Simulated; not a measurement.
# Lattice dynamics of KF (model cell, started as wurtzite), part 3 of 3

Aim: the vibrations of KF (model cell, started as wurtzite), their spectra, and whether the structure is stable.

DFT r2SCAN, scalar-relativistic, plane waves, PAW; PAW set soft_1.

So far. Step 4 (Relaxing to small forces for the phonons): The largest force component left is 0.11 meV/Å and the pressure is 0.000 GPa, within the tolerances set. The cell now holds 22.98 Å³/atom. Within 0.01 Å the structure now has space group P6_3/mmc, not the P6_3mc of the start. Step 5 (Linear response at the zone centre): Before it was imposed, the acoustic sum rule was missed by 2.7e-4 eV/Å² and the charge sum rule by 4.2e-5 e. The relaxed cell has a = 4.486, c = 5.275 Å (conventional setting).

The structure was built from a prototype and need not be the compound's stable phase.

## 6. Phonons on a q mesh

Stability and thermal properties need the whole zone. Linear response on a 3×3×2 q mesh gives force constants as far as a supercell of that size would, and the tensors from the zone-centre run are typed in so that the long-range dipole term is interpolated apart.

input.yaml reads:

```yaml
crystal:
  lattice:
    - [4.4855025974, -3.1127e-06, 0.0]
    - [-2.242748603, 3.8845607544, 0.0]
    - [0.0, 0.0, 5.2753189452]
  atoms:
    - { symbol: K, position: [0.3333333333, 0.6666666667, -0.0624943822] }
    - { symbol: K, position: [0.6666666667, 0.3333333333, 0.4375056178] }
    - { symbol: F, position: [0.3333333333, 0.6666666667, 0.4374943822] }
    - { symbol: F, position: [0.6666666667, 0.3333333333, 0.9374943822] }
kpoints:
  mp_grid: { grid: [6, 6, 4] }
hamiltonian:
  xc: r2scan
  pseudopotentials: { kind: paw, paw: { folder: soft_1 } }
scf:
  occupations: { method: fixed }
output:
  eigenvalues: true
phonons:
  method: dfpt
  qmesh: [3, 3, 2]
  temperatures: { t_max: 1000, t_step: 50 }
  qpath:
    path:
      - [[0.0, 0.0, 0.0], [0.5, 0.0, 0.0], [0.33333333, 0.33333333, 0.0], [0.0, 0.0, 0.0], [0.0, 0.0, 0.5], [0.5, 0.0, 0.5], [0.33333333, 0.33333333, 0.5], [0.0, 0.0, 0.5]]
      - [[0.5, 0.0, 0.5], [0.5, 0.0, 0.0]]
      - [[0.33333333, 0.33333333, 0.5], [0.33333333, 0.33333333, 0.0]]
    npoints: 10
  non_analytic_term:
    high_frequency_dielectric_tensor: [[1.7439, 0.0, 0.0], [0.0, 1.7439, 0.0], [0.0, 0.0, 1.7777]]
    born_effective_charges:
      - { species: K, tensor: [[1.0611, 0.0, 0.0], [0.0, 1.0611, 0.0], [0.0, 0.0, 1.1506]] }
      - { species: K, tensor: [[1.0611, 0.0, 0.0], [0.0, 1.0611, 0.0], [0.0, 0.0, 1.1506]] }
      - { species: F, tensor: [[-1.0611, 0.0, 0.0], [0.0, -1.0611, 0.0], [0.0, 0.0, -1.1506]] }
      - { species: F, tensor: [[-1.0611, 0.0, 0.0], [0.0, -1.0611, 0.0], [0.0, 0.0, -1.1506]] }
    source: "zone-centre run at this cell"
```

Run with:

```
dft run input.yaml --threads 4 --pin off --max-ram 10240MiB --backend cpu --events-out ev --progress --plain --runs-dir out
```

Numbers of over 12 decimals in the logs are rounded to 6 here.

Log:

```text
[...]
Warning: phonons: the dynamical matrix that this run interpolates holds no multipole term above the dipole-dipole one, and a site of this crystal is no centre of inversion, so its interpolated transverse optical and acoustic branches and sound speeds can stay off near Gamma, and the density of states and the thermodynamics with them. What a run solves at a wave vector of phonons.qpoints, Gamma apart, where the deck admits one, is free of this, and under fd what a larger phonons.supercell samples
[...]
Crystal: 4 atoms, lattice volume = 91.918 Å³
Basis set: ecut = 500 eV, 2305 PW (Γ), exchange–correlation on 324×324×360 points (729 copies of the dense FFT grid, shifted against one another)
Bands: 20, of which v1, the nominal top of the filled ones, is band 16 counted from 1 (15 counted from 0)
Symmetry: 24 space group operations
k-points: 47 of 144 (irreducible under 2 space group operations, time reversal used)
[...]
SCF iter   1: F=—  HF=-4715.019486 eV  |F-HF|=—  |Δ(HF+E_count)|=         —  Δρ=1.51e-1  dr2=1.79e1  dr2_τ=3.87e-1  ethr=3.10e-3  ⟨swp⟩=4.2  Hψ=4188  notcnv=0  defer=63
[...]
SCF iter  11: F=-4710.145146 eV  HF=-4710.145146 eV  |F-HF|=1.82e-12  |Δ(HF+E_count)|=  1.82e-11  Δρ=2.96e-8  dr2=5.69e-13  dr2_τ=1.71e-13  ethr=1.00e-12  ⟨swp⟩=8.4  Hψ=5673  notcnv=0
SCF 1 converged in 11 iterations: F = -4710.145146 eV  dr2 = 5.69e-13
[...]
NSCF: frozen V_eff on 21 k-points
[...]
SCF converged after 11 iterations
Free energy (F): -4710.145146 eV
[...]
Internal energy: -4710.145146 eV  (E = F + TS)
E sigma→0 (E₀):  -4710.145146 eV
Fermi energy:    -0.310812 eV
[...]
--- Band table (eV; the first three rows and the last of 47) ---
  k-point 0: bands = [... 12 lower, -0.6044, -0.6044, -0.4530, -0.3108, 5.6525, 10.4321, 10.9705, 10.9705]
  k-point 1: bands = [... 12 lower, -0.6214, -0.6192, -0.6192, -0.5485, 6.1147, 8.9035, 11.0433, 11.0433]
  k-point 2: bands = [... 12 lower, -0.6370, -0.6370, -0.6370, -0.6370, 7.2774, 7.2774, 11.4236, 11.4236]
  k-point 46: bands = [... 12 lower, -0.5561, -0.5300, -0.4978, -0.4353, 7.5896, 8.7536, 10.2636, 10.8928]
[...]
ASR residual: 2.074e-4 → 0.000e0 eV/Å²; symmetrization residual: 8.359e-5 eV/Å²
  ASR residual per site (eV/Å²): 2.07e-4 2.07e-4 1.70e-4 1.70e-4
[...]
--- Phonons (arbitrary-q DFPT): 6 irreducible q on the 3×3×2 mesh ---
  q = [0.0000, 0.0000, 0.0000] (star 1, of the zone-centre solve; hermiticity 5.13e-5, symmetrization 2.03e-5): -0.00 -0.00 0.00 87.34 87.34 153.36 202.19 212.77 212.77 214.73 214.73 217.65
  q = [0.0000, 0.0000, -0.5000] (star 1, 4 solved perturbations in 162 linear systems a pass and spin channel, the states on 60 of 144 k-point pairs; hermiticity 5.00e-6, symmetrization 8.32e-9): 62.52 62.52 62.52 62.52 152.56 152.56 214.06 214.06 214.06 214.06 261.97 261.97
[...]
sum rule: each row above includes the acoustic sum rule's correction from the zone centre's row sums; it moved no ω² by more than (1.56 cm⁻¹)²
  mesh force constants: q→R imaginary residual 0.00e0; ASR residual 2.074e-4 → 0.000e0 eV/Å²; symmetrization residual 2.665e-15 eV/Å²
  interpolated dispersion: 94 rows × 12 modes
  density of states and harmonic sums: on the 18×18×12 q-mesh, interpolated from the force constants of a 3×3×2 supercell (with the dipole–dipole term of supplied tensors)
  largest difference from the sums on the solved wave vectors: F 3.10e-2 eV, S 4.54e-5 and C_V 1.42e-5 eV/K
  zero-point energy: 0.122903 eV/cell   skipped modes (ω ≤ 0): 3   left out of the sums: 6.43e-5 of the cell's modes: C_V's classical limit lies that fraction below 3 k_B per atom; for a crystal, a wire or a layer, F and S can be off by more, and a phonons.interpolated_qmesh denser along its periods is the remedy for the sampling
```

Wall time 14 min (4 threads of Arm Neoverse V1, shared host); peak memory 8.5 GiB.

This step gave:

```yaml
sum_rule_residual_before_enforcement: 2.07e-4 eV/Å²
lowest_frequency_on_the_path: 0 cm⁻¹
highest_frequency_on_the_path_or_at_a_solved_wavevector: 321.3 cm⁻¹
mean_frequency: 165.2 cm⁻¹
debye_temperature_second_moment: 330 K
logarithmic_mean_frequency: 148.8 cm⁻¹
lowest_mode_on_the_q_mesh_acoustic_modes_at_gamma_apart: 23.94 cm⁻¹
zero_point_energy_per_atom: 30.73 meV
heat_capacity_at_300_k: 23.51 J/(mol atoms K)
vibrational_entropy_at_300_k: 34.1 J/(mol atoms K)
```

Frequencies (cm⁻¹) solved at each irreducible wavevector; negative means imaginary. Frequencies by wavevector, by row:

| q in reciprocal lattice units | star | mode 1 | mode 2 | mode 3 | mode 4 | mode 10 | mode 11 | mode 12 |
| --- | --- | --- | --- | --- | --- | --- | --- | --- |
| 0 0 0 | 1 | 0 | 0 | 0 | 87.3 | 214.7 | 214.7 | 217.7 |
| 0 0 -0.5 | 1 | 62.5 | 62.5 | 62.5 | 62.5 | 214.1 | 262 | 262 |
| 0 0.3333 0 | 6 | 23.9 | 61.5 | 107.6 | 108.5 | 211.9 | 214.4 | 277.8 |
| 0 0.3333 -0.5 | 6 | 78.7 | 78.7 | 114.6 | 114.6 | 209.4 | 261.5 | 261.5 |
| 0.3333 0.3333 0 | 2 | 60.1 | 97.4 | 97.4 | 147.4 | 213.7 | 223.3 | 223.3 |
| 0.3333 0.3333 -0.5 | 2 | 117 | 117 | 121.7 | 121.7 | 207.8 | 244.2 | 244.2 |

Interpolated from a 3×3×2 q mesh, with the LO-TO term (at Γ the limit along the path; where Γ stands inside the path, tables give the limit on arrival). The phonon branches at the labelled points (cm⁻¹):

| point | branch 1 | branch 2 | branch 3 | branch 4 | branch 9 | branch 10 | branch 11 | branch 12 |
| --- | --- | --- | --- | --- | --- | --- | --- | --- |
| Γ | 0 | 0 | 0 | 87 | 213 | 215 | 218 | 316 |
| halfway | 19 | 47 | 84 | 99 | 212 | 212 | 216 | 294 |
| M | 29 | 80 | 115 | 119 | 211 | 212 | 233 | 240 |
| halfway | 47 | 84 | 110 | 136 | 211 | 212 | 231 | 232 |
| K | 60 | 97 | 97 | 147 | 210 | 214 | 223 | 223 |
| halfway | 31 | 54 | 92 | 113 | 211 | 212 | 215 | 286 |
| Γ | 0 | 0 | 0 | 87 | 213 | 215 | 218 | 316 |
| halfway | 34 | 34 | 81 | 81 | 215 | 215 | 218 | 306 |
| A | 62 | 62 | 62 | 62 | 214 | 214 | 262 | 262 |
| halfway | 73 | 73 | 101 | 101 | 211 | 211 | 266 | 266 |
| L | 85 | 85 | 123 | 123 | 207 | 207 | 251 | 251 |
| halfway | 101 | 101 | 122 | 122 | 208 | 208 | 248 | 248 |
| H | 117 | 117 | 122 | 122 | 208 | 208 | 244 | 244 |
| halfway | 83 | 83 | 105 | 105 | 211 | 211 | 264 | 264 |
| A | 62 | 62 | 62 | 62 | 214 | 214 | 262 | 262 |
| jump to L | 85 | 85 | 123 | 123 | 207 | 207 | 251 | 251 |
| halfway | 51 | 99 | 110 | 126 | 203 | 210 | 247 | 247 |
| M | 29 | 80 | 115 | 119 | 211 | 212 | 233 | 240 |
| jump to H | 117 | 117 | 122 | 122 | 208 | 208 | 244 | 244 |
| halfway | 83 | 110 | 110 | 151 | 204 | 212 | 238 | 238 |
| K | 60 | 97 | 97 | 147 | 210 | 214 | 223 | 223 |

Tetrahedra on a 18×18×12 mesh, mean over bins of 5 cm-1. Interpolated from a 3×3×2 q mesh. Table of phonon density of states by wavenumber; read off at these points:

| wavenumber (cm⁻¹) | phonon density of states (1/cm⁻¹/cell) |
| --- | --- |
| 2 | 9.0e-5 |
| 12 | 0.00237 |
| 22 | 0.00699 |
| 38 | 0.0174 |
| 48 | 0.0215 |
| 58 | 0.0263 |
| 68 | 0.0291 |
| 78 | 0.0383 |
| 92 | 0.0505 |
| 102 | 0.0478 |
| 112 | 0.0557 |
| 118 | 0.0740 |
| 122 | 0.0552 |
| 132 | 0.0453 |
| 148 | 0.0306 |
| 158 | 0.0414 |
| 162 | 0.0621 |
| 168 | 0.0515 |
| 178 | 0.0217 |
| 192 | 0.0643 |
| 202 | 0.131 |
| 212 | 0.256 |
| 222 | 0.0243 |
| 232 | 0.0251 |
| 248 | 0.0412 |
| 258 | 0.0250 |
| 268 | 0.0183 |
| 278 | 0.0143 |
| 288 | 0.0112 |
| 302 | 0.00702 |
| 312 | 0.00373 |
| 322 | 0 |

The partial phonon density of states has structure finer than the step of the table below, so its rows give means over 10 cm⁻¹, whole bins alone (the curve runs from -10 to 339 cm⁻¹). Peaks (cm⁻¹: height): F 209.4: 0.180; K 119.4: 0.0542, 161.1: 0.0454, 209.4: 0.0756.

Phonopy on the run's constants, 15x15x11 mesh, Gaussian sigma 2.5 cm-1. Interpolated from a 3×3×2 q mesh. The partial phonon density of states by wavenumber; means over each step; values in 1/cm⁻¹/cell:

| wavenumber (cm⁻¹) | F | K |
| --- | --- | --- |
| 0 | 8.2e-5 | 1.7e-4 |
| 10 | 6.1e-4 | 0.00126 |
| 20 | 0.00200 | 0.00411 |
| 30 | 0.00435 | 0.00887 |
| 40 | 0.00608 | 0.0125 |
| 50 | 0.00724 | 0.0152 |
| 60 | 0.00836 | 0.0180 |
| 70 | 0.00970 | 0.0217 |
| 80 | 0.0123 | 0.0289 |
| 90 | 0.0138 | 0.0348 |
| 100 | 0.0127 | 0.0364 |
| 110 | 0.0123 | 0.0422 |
| 120 | 0.0115 | 0.0524 |
| 130 | 0.00918 | 0.0442 |
| 140 | 0.00643 | 0.0231 |
| 150 | 0.00679 | 0.0256 |
| 160 | 0.00969 | 0.0395 |
| 170 | 0.0108 | 0.0328 |
| 180 | 0.0160 | 0.0127 |
| 190 | 0.0403 | 0.0165 |
| 200 | 0.0730 | 0.0301 |
| 210 | 0.148 | 0.0623 |
| 220 | 0.0356 | 0.00960 |
| 230 | 0.0228 | 0.00223 |
| 240 | 0.0287 | 0.00258 |
| 250 | 0.0309 | 0.00348 |
| 260 | 0.0203 | 0.00442 |
| 270 | 0.0132 | 0.00396 |
| 280 | 0.00925 | 0.00329 |
| 290 | 0.00789 | 0.00316 |
| 300 | 0.00549 | 0.00241 |
| 310 | 0.00316 | 0.00147 |
| 320 | 5.1e-4 | 2.4e-4 |
| 330 | 9.0e-7 | 3.0e-7 |

Harmonic thermodynamic functions per atom, from the density of states. Interpolated from a 3×3×2 q mesh. Thermodynamic functions, by row:

| T (K) | F_vib (meV/atom) | S (J/mol-atom/K) | C_V (J/mol-atom/K) |
| --- | --- | --- | --- |
| 0 | 30.73 | 0 | 0 |
| 50 | 30.11 | 3.662 | 6.975 |
| 100 | 26.21 | 11.5 | 15.8 |
| 200 | 6.94 | 24.85 | 21.91 |
| 300 | -23.88 | 34.1 | 23.51 |
| 400 | -62.93 | 40.96 | 24.12 |
| 500 | -108.3 | 46.38 | 24.41 |
| 600 | -158.7 | 50.84 | 24.57 |
| 700 | -213.4 | 54.64 | 24.67 |
| 800 | -271.8 | 57.94 | 24.73 |
| 900 | -333.4 | 60.85 | 24.78 |
| 1000 | -397.9 | 63.46 | 24.81 |

Harmonic mean-square displacement, third of the trace. Interpolated from a 3×3×2 q mesh. Mean square displacements, by row:

| T (K) | K1 U_eq (Å²) | K2 U_eq (Å²) | F3 U_eq (Å²) | F4 U_eq (Å²) |
| --- | --- | --- | --- | --- |
| 0 | 0.00405 | 0.00405 | 0.00577 | 0.00577 |
| 100 | 0.00973 | 0.00973 | 0.01131 | 0.01131 |
| 300 | 0.02663 | 0.02663 | 0.02896 | 0.02896 |
| 600 | 0.05276 | 0.05276 | 0.05688 | 0.05688 |

Symmetry leaves 6 wavevectors to solve. The lowest mode among them, the acoustic zeros apart, lies at q = (0, 0.333, 0) and is real, 23.9 cm⁻¹.

## 7. Another isotope

An isotope changes the mass and not the force constants, so no new electronic calculation is needed; the shifts show which modes move this element.

The same force constants with the mass of K changed from 39.098 to 40.962 u (phonopy, no LO-TO term). Both lists are sorted by frequency; levels can cross, so a row need not hold one and the same mode. Modes under 3 cm⁻¹ are left out. Isotope shifts, by row, the first 40 of 45 rows:

| q | rank | natural mass (cm⁻¹) | changed mass (cm⁻¹) |
| --- | --- | --- | --- |
| 0 0 0 | 4 | 87.34 | 85.95 |
| 0 0 0 | 5 | 87.34 | 85.95 |
| 0 0 0 | 6 | 153.4 | 150.7 |
| 0 0 0 | 7 | 202.2 | 200.7 |
| 0 0 0 | 8 | 212.8 | 211.2 |
| 0 0 0 | 9 | 212.8 | 211.2 |
| 0 0 0 | 10 | 214.7 | 213.1 |
| 0 0 0 | 11 | 214.7 | 213.1 |
| 0 0 0 | 12 | 217.7 | 216.4 |
| 0 0 -0.5 | 1 | 62.52 | 61.53 |
| 0 0 -0.5 | 2 | 62.52 | 61.53 |
| 0 0 -0.5 | 3 | 62.52 | 61.53 |
| 0 0 -0.5 | 4 | 62.52 | 61.53 |
| 0 0 -0.5 | 5 | 152.6 | 149.7 |
| 0 0 -0.5 | 6 | 152.6 | 149.7 |
| 0 0 -0.5 | 7 | 214.1 | 212.5 |
| 0 0 -0.5 | 8 | 214.1 | 212.5 |
| 0 0 -0.5 | 9 | 214.1 | 212.5 |
| 0 0 -0.5 | 10 | 214.1 | 212.5 |
| 0 0 -0.5 | 11 | 262 | 260.8 |
| 0 0 -0.5 | 12 | 262 | 260.8 |
| 0 0.3333 0 | 1 | 23.94 | 23.57 |
| 0 0.3333 0 | 2 | 61.47 | 60.5 |
| 0 0.3333 0 | 3 | 107.6 | 105.9 |
| 0 0.3333 0 | 4 | 108.5 | 106.6 |
| 0 0.3333 0 | 5 | 129.4 | 127.2 |
| 0 0.3333 0 | 6 | 154.3 | 151.1 |
| 0 0.3333 0 | 7 | 205.6 | 204.1 |
| 0 0.3333 0 | 8 | 207 | 205.4 |
| 0 0.3333 0 | 9 | 211.2 | 209.8 |
| 0 0.3333 0 | 10 | 211.9 | 211.6 |
| 0 0.3333 0 | 11 | 214.4 | 213 |
| 0 0.3333 0 | 12 | 277.8 | 276.1 |
| 0 0.3333 -0.5 | 1 | 78.66 | 77.41 |
| 0 0.3333 -0.5 | 2 | 78.66 | 77.41 |
| 0 0.3333 -0.5 | 3 | 114.6 | 112.2 |
| 0 0.3333 -0.5 | 4 | 114.6 | 112.2 |
| 0 0.3333 -0.5 | 5 | 164.4 | 161.4 |
| 0 0.3333 -0.5 | 6 | 164.4 | 161.4 |
| 0 0.3333 -0.5 | 7 | 189.9 | 189.1 |

A mode of this element alone would shift by -2.30 %. The highest zone-centre frequency without the field goes from 217.7 to 216.4 cm⁻¹ (-0.6 %). The product of the frequency ratios over all optical modes at Γ is 0.912; the product rule, (m/m′)^(3k/2) (M′/M)^(3/2) with k = 2 such atoms and M the mass of the cell, gives 0.912.

## 8. What came out

| Item | Value |
| --- | --- |
| space group after relaxation (within 0.01 Å) | P6_3/mmc |
| volume per atom | 23.0 Å³ |
| gap on the k-mesh | 5.96 eV |
| highest optical mode at the zone centre (no LO-TO term) | 218 cm⁻¹ |
| top of the zone-centre spectrum with the field | 321 cm⁻¹ |
| lowest optical zone-centre mode | 87.3 cm⁻¹ |
| mean high-frequency dielectric constant | 1.76 |
| mean static dielectric constant | 4.02 |
| largest Born charge (third of the trace) | 1.09 e |
| lowest mode on the q mesh (acoustic modes at Γ apart) | 23.9 cm⁻¹ |
| highest frequency on the path or at a solved wavevector | 321 cm⁻¹ |
| zero-point energy per atom | 30.7 meV |
| heat capacity at 300 K | 23.5 J/(mol atoms K) |
| vibrational entropy at 300 K | 34.1 J/(mol atoms K) |
| Debye temperature (second moment) | 330 K |
| imaginary modes on the 3×3×2 q mesh | none |

The structure is a minimum as far as tested: no mode is imaginary at the 6 irreducible wavevectors of the 3×3×2 mesh, and the softest away from the acoustic zeros lies at 24 cm⁻¹. Without the field, the optical modes at Γ span 87 to 218 cm⁻¹. The highest mode in this list at Γ, 217.7 cm⁻¹, is mostly motion of F (74 % of the kinetic energy). With the macroscopic field of the longitudinal modes the top of the zone-centre spectrum lies at 321 cm⁻¹, against 218 cm⁻¹ without it. Lattice motion raises the mean dielectric constant from 1.755 to 4.022. The strongest infrared line is at 215 cm⁻¹. The relaxed cell left the space group of the starting entry, even within 0.1 Å, so it may not be the phase that the entry, or a measurement on it, describes. The program warns that the interpolation holds no quadrupole term, so branches close to Γ can be off in this crystal. The starting cell was built on a prototype and not taken from a measurement, so the phase need not exist. These are harmonic frequencies at zero temperature: anharmonic shifts, linewidths and thermal expansion are left out.

[Logs are printed without paths, hosts, clocks, repeated set-up lines and the standing remarks that a program may print on its own settings, such as how far it seeks lower states.]

[Hosts, paths, dates, database ids (printed as entryN), source tags and the programs' standing remarks are cut or masked in the printed files.]
